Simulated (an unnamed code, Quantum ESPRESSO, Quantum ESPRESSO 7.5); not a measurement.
## C chain with one atom pushed 0.5 Å aside at constant bond length: ballistic transmission

How well does the junction conduct in the ballistic limit? It is: C chain with one atom pushed 0.5 Å aside at constant bond length.

Method: plane-wave DFT, PBE, GBRV ultrasoft pseudopotentials (cross-check by the unnamed code with PAW datasets), in Quantum ESPRESSO 7.5.

**1. The structure**

The cell holds 13 atoms: 13 C. Cell: a = 7.500 Å, b = 7.500 Å, c = 16.437 Å, α = 90.0°, β = 90.0°, γ = 90.0°. Regions: left lead, 6 atoms (6 C); channel, 1 atom (1 C); right lead, 6 atoms (6 C). Vacuum lies along a and b. The structure is stacked along c, and the current runs across the ab planes.

**2. Self-consistent run**

One periodic cell holds a stretch of lead, the junction and more lead; the atoms stay as built.

scf.in reads:

```
&control
  prefix = 'scf'
  outdir = './out'
  pseudo_dir = './pseudo'
  calculation = 'scf'
  tprnfor = .true.
/
&system
  ibrav = 0
  nat = 13
  ntyp = 1
  ecutwfc = 34
  ecutrho = 170
  occupations = 'smearing'
  smearing = 'mv'
  degauss = 0.01
/
&electrons
  conv_thr = 1e-07
  mixing_beta = 0.25
  electron_maxstep = 120
  mixing_mode = 'local-TF'
/
ATOMIC_SPECIES
  C   12.0110  c_pbe_v1.2.uspp.F.UPF
CELL_PARAMETERS angstrom
  7.50000000000000 0.00000000000000 0.00000000000000
  0.00000000000000 7.50000000000000 0.00000000000000
  0.00000000000000 0.00000000000000 16.43660773146487
ATOMIC_POSITIONS crystal
  C   0.500000000000 0.500000000000 0.000000000000
  C   0.500000000000 0.500000000000 0.077874949680
  C   0.500000000000 0.500000000000 0.155749899360
  C   0.500000000000 0.500000000000 0.233624849040
  C   0.500000000000 0.500000000000 0.311499798721
  C   0.500000000000 0.500000000000 0.389374748401
  C   0.566666667000 0.500000000000 0.461062525160
  C   0.500000000000 0.500000000000 0.532750301919
  C   0.500000000000 0.500000000000 0.610625251599
  C   0.500000000000 0.500000000000 0.688500201279
  C   0.500000000000 0.500000000000 0.766375150960
  C   0.500000000000 0.500000000000 0.844250100640
  C   0.500000000000 0.500000000000 0.922125050320
K_POINTS automatic
  1 1 3 0 0 0
```

Command:

```console
OMP_NUM_THREADS=1 mpirun -n 2 pw.x -nk 1 -in scf.in > scf.out
```

What it wrote:

```text
Program PWSCF v.7.5 starts
[citation notice left out]

     Parallel version (MPI & OpenMP), running on       2 processor cores
     Number of MPI processes:                 2
     Threads/MPI process:                     1

     MPI processes distributed on     1 nodes
[...]
Current dimensions of program PWSCF are:
     Max number of different atomic species (ntypx) = 10
     Max number of k-points (npk) =  40000
     Max angular momentum in pseudopotentials (lmaxx) =  4
     Message from routine setup:
     using ibrav=0 with symmetry is DISCOURAGED, use correct ibrav instead

     R & G space division:  proc/nbgrp/npool/nimage =       2
     Subspace diagonalization in iterative solution of the eigenvalue problem:
     a serial algorithm will be used

     Parallelization info
     --------------------
     sticks:   dense  smooth     PW     G-vecs:    dense   smooth      PW
     Min        1354    1088    276               116748    83482   10826
     Max        1355    1089    277               116761    83489   10833
     Sum        2709    2177    553               233509   166971   21659

     Using Slab Decomposition

     bravais-lattice index     =            0
     lattice parameter (alat)  =      14.1729  a.u.
     unit-cell volume          =    6239.2346 (a.u.)^3
     number of atoms/cell      =           13
     number of atomic types    =            1
     number of electrons       =        52.00
     number of Kohn-Sham states=           31
     kinetic-energy cutoff     =      34.0000  Ry
     charge density cutoff     =     170.0000  Ry
     scf convergence threshold =      1.0E-07
     mixing beta               =       0.2500
     number of iterations used =            8  local-TF  mixing
     Exchange-correlation= SLA  PW   PBE  PBE
                           (   1   4   3   4   0   0   0)

     celldm(1)=  14.172946  celldm(2)=   0.000000  celldm(3)=   0.000000
     celldm(4)=   0.000000  celldm(5)=   0.000000  celldm(6)=   0.000000

     crystal axes: (cart. coord. in units of alat)
               a(1) = (   1.000000   0.000000   0.000000 )
               a(2) = (   0.000000   1.000000   0.000000 )
               a(3) = (   0.000000   0.000000   2.191548 )

     reciprocal axes: (cart. coord. in units 2 pi/alat)
               b(1) = (  1.000000  0.000000  0.000000 )
               b(2) = (  0.000000  1.000000  0.000000 )
               b(3) = (  0.000000  0.000000  0.456299 )

     PseudoPot. # 1 for C  read from file:
     ./pseudo/c_pbe_v1.2.uspp.F.UPF
     Pseudo is Ultrasoft + core correction, Zval =  4.0
     Generated by new atomic code, or converted to UPF format
     Using radial grid of  721 points,  4 beta functions with:
                l(1) =   0
                l(2) =   0
                l(3) =   1
                l(4) =   1
     Q(r) pseudized with  8 coefficients,  rinner =    1.100   1.100   1.100

     atomic species   valence    mass     pseudopotential
     C                 4.00    12.01100     C ( 1.00)

      2 Sym. Ops. (no inversion) found

   Cartesian axes

     site n.     atom                  positions (alat units)
         1        C      tau(   1) = (   0.5000000   0.5000000   0.0000000  )
         2        C      tau(   2) = (   0.5000000   0.5000000   0.1706667  )
         3        C      tau(   3) = (   0.5000000   0.5000000   0.3413333  )
         4        C      tau(   4) = (   0.5000000   0.5000000   0.5120000  )
         5        C      tau(   5) = (   0.5000000   0.5000000   0.6826667  )
         6        C      tau(   6) = (   0.5000000   0.5000000   0.8533333  )
         7        C      tau(   7) = (   0.5666667   0.5000000   1.0104405  )
         8        C      tau(   8) = (   0.5000000   0.5000000   1.1675477  )
         9        C      tau(   9) = (   0.5000000   0.5000000   1.3382144  )
        10        C      tau(  10) = (   0.5000000   0.5000000   1.5088810  )
        11        C      tau(  11) = (   0.5000000   0.5000000   1.6795477  )
        12        C      tau(  12) = (   0.5000000   0.5000000   1.8502144  )
        13        C      tau(  13) = (   0.5000000   0.5000000   2.0208810  )

     number of k points=     2  Marzari-Vanderbilt smearing, width (Ry)=  0.0100
                       cart. coord. in units 2pi/alat
        k(    1) = (   0.0000000   0.0000000   0.0000000), wk =   0.6666667
        k(    2) = (   0.0000000   0.0000000   0.1520995), wk =   1.3333333

     Dense  grid:   233509 G-vectors     FFT dimensions: (  60,  60, 135)

     Smooth grid:   166971 G-vectors     FFT dimensions: (  54,  54, 120)

     Estimated max dynamical RAM per process >     240.23 MB

     Estimated total dynamical RAM >     480.46 MB

     Initial potential from superposition of free atoms

     starting charge      51.9995, renormalised to      52.0000

     negative rho (up, down):  7.149E-06 0.000E+00
     Starting wfcs are   52 randomized atomic wfcs

     total cpu time spent up to now is        1.2 secs

     per-process dynamical memory:    95.9 Mb

     Self-consistent Calculation

     iteration #  1     ecut=    34.00 Ry     beta= 0.25
     Davidson diagonalization with overlap
     ethr =  1.00E-02,  avg # of iterations =  2.0

     negative rho (up, down):  1.429E-08 0.000E+00

     total cpu time spent up to now is        3.6 secs

     total energy              =    -148.93341142 Ry
     estimated scf accuracy    <       1.65797728 Ry

     iteration #  2     ecut=    34.00 Ry     beta= 0.25
[...]
total energy              =    -148.11701191 Ry
     estimated scf accuracy    <       1.24743101 Ry

     iteration #  3     ecut=    34.00 Ry     beta= 0.25
[...]
total energy              =    -148.38511286 Ry
     estimated scf accuracy    <       0.16941475 Ry

     iteration #  4     ecut=    34.00 Ry     beta= 0.25
[...]
total energy              =    -148.35036109 Ry
     estimated scf accuracy    <       0.13301226 Ry

     iteration #  5     ecut=    34.00 Ry     beta= 0.25
[...]
total energy              =    -148.36733021 Ry
     estimated scf accuracy    <       0.01070540 Ry

     iteration #  6     ecut=    34.00 Ry     beta= 0.25
[...]
negative rho (up, down):  3.162E-03 0.000E+00

[...]
total energy              =    -148.36749976 Ry
     estimated scf accuracy    <       0.00915561 Ry

     iteration #  7     ecut=    34.00 Ry     beta= 0.25
[...]
negative rho (up, down):  3.111E-03 0.000E+00

[...]
total energy              =    -148.36889513 Ry
     estimated scf accuracy    <       0.00060169 Ry

     iteration #  8     ecut=    34.00 Ry     beta= 0.25
[...]
negative rho (up, down):  1.154E-03 0.000E+00

[...]
total energy              =    -148.36927112 Ry
     estimated scf accuracy    <       0.00036022 Ry

     iteration #  9     ecut=    34.00 Ry     beta= 0.25
[...]
negative rho (up, down):  2.179E-03 0.000E+00

[...]
total energy              =    -148.36936841 Ry
     estimated scf accuracy    <       0.00007859 Ry

     iteration # 10     ecut=    34.00 Ry     beta= 0.25
[...]
negative rho (up, down):  8.716E-04 0.000E+00

[...]
total energy              =    -148.36949829 Ry
     estimated scf accuracy    <       0.00010034 Ry

     iteration # 11     ecut=    34.00 Ry     beta= 0.25
[...]
negative rho (up, down):  9.493E-04 0.000E+00

[...]
total energy              =    -148.36952102 Ry
     estimated scf accuracy    <       0.00000662 Ry

     iteration # 12     ecut=    34.00 Ry     beta= 0.25
[...]
negative rho (up, down):  9.445E-04 0.000E+00

[...]
total energy              =    -148.36952239 Ry
     estimated scf accuracy    <       0.00000038 Ry

     iteration # 13     ecut=    34.00 Ry     beta= 0.25
[...]
negative rho (up, down):  9.911E-04 0.000E+00

[...]
total energy              =    -148.36952229 Ry
     estimated scf accuracy    <       0.00000089 Ry

     iteration # 14     ecut=    34.00 Ry     beta= 0.25
[...]
negative rho (up, down):  9.582E-04 0.000E+00

[...]
End of self-consistent calculation

          k = 0.0000 0.0000 0.0000 ( 20865 PWs)   bands (ev):

   -20.1605 -19.8475 -19.7324 -18.9207 -18.8317 -17.4875 -17.4254 -15.7643
   -15.6632 -14.0877 -13.8942 -13.0027 -12.3998  -9.1452  -9.1159  -8.6397
    -8.6257  -8.6085  -8.5393  -7.1206  -7.0880  -7.0534  -6.9428  -4.6646
    -4.5269  -4.5159  -4.4884  -1.6170  -1.2035  -1.1043  -1.0477

          k = 0.0000 0.0000 0.1521 ( 20894 PWs)   bands (ev):

   -20.1437 -19.9478 -19.5533 -19.2368 -18.4539 -17.9755 -16.8997 -16.3130
   -15.1195 -14.5281 -13.5398 -13.1242 -12.3822  -9.0875  -9.0569  -8.9133
    -8.8778  -8.2203  -8.1802  -7.7012  -7.6495  -6.3288  -6.3135  -5.4804
    -5.4777  -3.5903  -3.4641  -2.5167  -2.3123  -0.4483   0.2266

     the Fermi energy is    -3.5804 ev

!    total energy              =    -148.36952272 Ry
     estimated scf accuracy    <       0.00000008 Ry
     smearing contrib. (-TS)   =      -0.00298083 Ry
     internal energy E=F+TS    =    -148.36654188 Ry

     The total energy is F=E-TS. E is the sum of the following terms:
     one-electron contribution =    -335.44903750 Ry
     hartree contribution      =     173.81283370 Ry
     xc contribution           =     -46.06286627 Ry
     ewald contribution        =      59.33252819 Ry

     convergence has been achieved in  14 iterations

     negative rho (up, down):  9.582E-04 0.000E+00

     Forces acting on atoms (cartesian axes, Ry/au):

     atom    1 type  1   force =    -0.00000289    0.00000000    0.00519715
     atom    2 type  1   force =     0.00043502    0.00000000   -0.00524753
     atom    3 type  1   force =    -0.00010898    0.00000000    0.00518181
     atom    4 type  1   force =    -0.00770857    0.00000000   -0.00598808
     atom    5 type  1   force =    -0.00631569    0.00000000   -0.00819237
     atom    6 type  1   force =     0.04395785    0.00000000   -0.09569796
     atom    7 type  1   force =    -0.06051984    0.00000000   -0.00008932
     atom    8 type  1   force =     0.04396713    0.00000000    0.09577427
     atom    9 type  1   force =    -0.00631860    0.00000000    0.00812944
     atom   10 type  1   force =    -0.00770820    0.00000000    0.00605252
     atom   11 type  1   force =    -0.00010935    0.00000000   -0.00520897
     atom   12 type  1   force =     0.00043505    0.00000000    0.00528335
     atom   13 type  1   force =    -0.00000291    0.00000000   -0.00519431

     Total force =     0.162564     Total SCF correction =     0.000282

[...]
=------------------------------------------------------------------------------=
   JOB DONE.
=------------------------------------------------------------------------------=
```

The job ended after 32 s (2 MPI ranks of Arm Neoverse V1, shared host; peak memory 0.48 GiB).

Read from the output:

```
free energy  : -2018.6702 eV
Fermi energy : -3.580 eV
```

The program's own clock; routines nest. Time by routine:

| routine | wall time (s) | calls |
| --- | --- | --- |
| PWSCF | 31.3 | 1 |
| electrons | 29.52 | 1 |
| c_bands | 16.84 | 14 |
| cegterg | 16.53 | 28 |
| h_psi | 13.58 | 94 |
| fftw | 12.69 | 5634 |
| vloc_psi | 11.37 | 94 |
| mix_rho | 6.13 | 14 |
| sum_band | 3.96 | 14 |
| ffts | 3.95 | 1306 |
| calbec | 1.58 | 130 |
| newd | 1.36 | 15 |
| v_of_rho | 1.31 | 15 |
| init_run | 1.15 | 1 |

The run needed 14 iterations to bring the estimated error under 1e-07 Ry; the largest force on any atom, held or free, is 2.71 eV/Å.

(Continued in part 2 of 4.)

[Logs are printed without paths, hosts, clocks, repeated set-up lines and the standing remarks that a program may print on its own settings, such as how far it seeks lower states.]

[Hosts, paths, dates, database ids (printed as entryN), source tags and the programs' standing remarks are cut or masked in the printed files.]

[Maps of the electrostatic potential energy from the unnamed code leave out the sawtooth potential of an applied field or a dipole correction, so their vacuum need not be flat; planar profiles and work functions include it.]
